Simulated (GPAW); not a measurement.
# Mo(100): dipole along the normal against field, fitted and tested on a withheld row

System: Mo(100), 8 Mo in the cell. Cell as run: a = 3.150, b = 3.150, c = 25.025 Å, angles 90.0, 90.0, 90.0°, 8 atoms. From the study “A 8-layer slab of Mo(100) in an electric field”.

Method: GPAW, PAW setups; slab in vacuum, relaxation; induced dipole against applied field (GPAW 26.7.0). Settings shared by all rows: cutoff 400 eV. The two faces differ by 0.053 eV, the step that the slab's dipole makes (e p/(ε0 A) gives 0.053 eV), so the dipole layer is needed. The lowest atoms were held at bulk positions, which alone makes the faces unlike. The in-plane lattice was kept as typed, which isn't the functional's own and leaves some strain; spin-orbit coupling and temperature are left out.

The table, with one value held back:

```
field (V/Å)  dipole along the normal (e·Å)
       -0.2                        -0.1644
       -0.1                        -0.0808
      -0.05                              ?
          0                         0.0029
       0.05                         0.0447
        0.1                         0.0865
        0.2                         0.1701
        0.3                         0.2538
```

What dipole along the normal should the row at field = -0.05 V/Å hold? Fit a suitable law to the other rows.

**Law.** In a weak field the induced dipole is proportional to the field, so the points should lie on a straight line whose intercept is the permanent dipole. In symbols, p = c0 + c1 F, with dipole along the normal in e·Å.

**Fit.** Least squares on 7 rows: the means are 0.05 for F and 0.0446857 for the value; the sums about the means are Sxx = 0.175 and Sxy = 0.146365. So c1 = Sxy/Sxx = 0.836371 and c0 = 0.0446857 − c1 × 0.05 = 0.0028671.

```
field (V/Å)  computed       fit  computed − fit
       -0.2   -0.1644  -0.16441         0.00001
       -0.1   -0.0808  -0.08077        -0.00003
          0    0.0029   0.00287         0.00003
       0.05    0.0447   0.04469         0.00001
        0.1    0.0865   0.08650         0.00000
        0.2    0.1701   0.17014        -0.00004
        0.3    0.2538   0.25378         0.00002
```

The slope, 0.836 e Å²/V, is the response of the cell; times 14.40 eV Å it is a polarisability volume α of 12 Å³. Over the cell's area of 9.922 Å², 4πα/A = 15.3 Å, which in a slab model is d (1 − 1/ε).

**Prediction.** At field = -0.05 V/Å the law predicts -0.03895 e·Å. The computed value is -0.0389 e·Å, within one unit of its last digit of the prediction. The row lies between fitted rows, so this is an interpolation. The miss is of the size of the rounding of the printed values.

Measured cost of this study's runs, whether or not they are used above (GPAW, whole script, PBE, Mo, 8 atoms, k-mesh 10×10, cutoff 400 eV): 8 runs, 8.9 to 16 min each, on 1 thread of Arm Neoverse V2, shared host.

[Logs are printed without paths, hosts, clocks, repeated set-up lines and the standing remarks that a program may print on its own settings, such as how far it seeks lower states.]

[Hosts, paths, dates, database ids (printed as entryN), source tags and the programs' standing remarks are cut or masked in the printed files.]
